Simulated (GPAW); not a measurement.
Computed results, one entry a study.

```xyz
9
Lattice="4.080 0.000 0.000 0.000 2.885 0.000 0.000 0.000 25.540" Properties=species:S:1:pos:R:3 subject="A 9-layer slab of Au(110): simulated STM images" method="GPAW, PAW setups; slab in vacuum (and 1 further level or step)" program="GPAW 26.7.0" settings_of_one_run="mode pw, cutoff 400 eV, PBE, k mesh (8, 11), fermi-dirac smearing, smearing width 0.1 eV, nbands 160, dipole on, probe 4.8 Å, height 3 Å, STM (-0.5, 0.5) V" cost="3 runs, 2.2 h in all on 1 thread of Arm Neoverse V1, shared host (the runs of this entry)" notes="The images are of Tersoff-Hamann type: an s-wave tip, no tip-sample forces, heights closer than in a microscope. The in-plane lattice was kept as typed, which isn’t the functional’s own and leaves some strain; spin-orbit coupling and temperature are left out." work_function_upper_and_lower_face="4.973 and 4.948 eV" dipole_along_the_normal="-0.0022 e Å, near the numerical noise" corrugation_at_minus_0p5_v="0.378 Å" corrugation_at_0p5_v="0.449 Å"
Au    0.000    0.000    7.000
Au    2.040    1.442    8.443
Au    0.000    0.000    9.885
Au    2.040    1.442   11.327
Au    0.000    0.000   12.889
Au    2.040    1.442   14.409
Au    0.000    0.000   15.924
Au    2.040    1.442   17.516
Au    0.000    0.000   18.911
```

[Logs are printed without paths, hosts, clocks, repeated set-up lines and the standing remarks that a program may print on its own settings, such as how far it seeks lower states.]

[Hosts, paths, dates, database ids (printed as entryN), source tags and the programs' standing remarks are cut or masked in the printed files.]
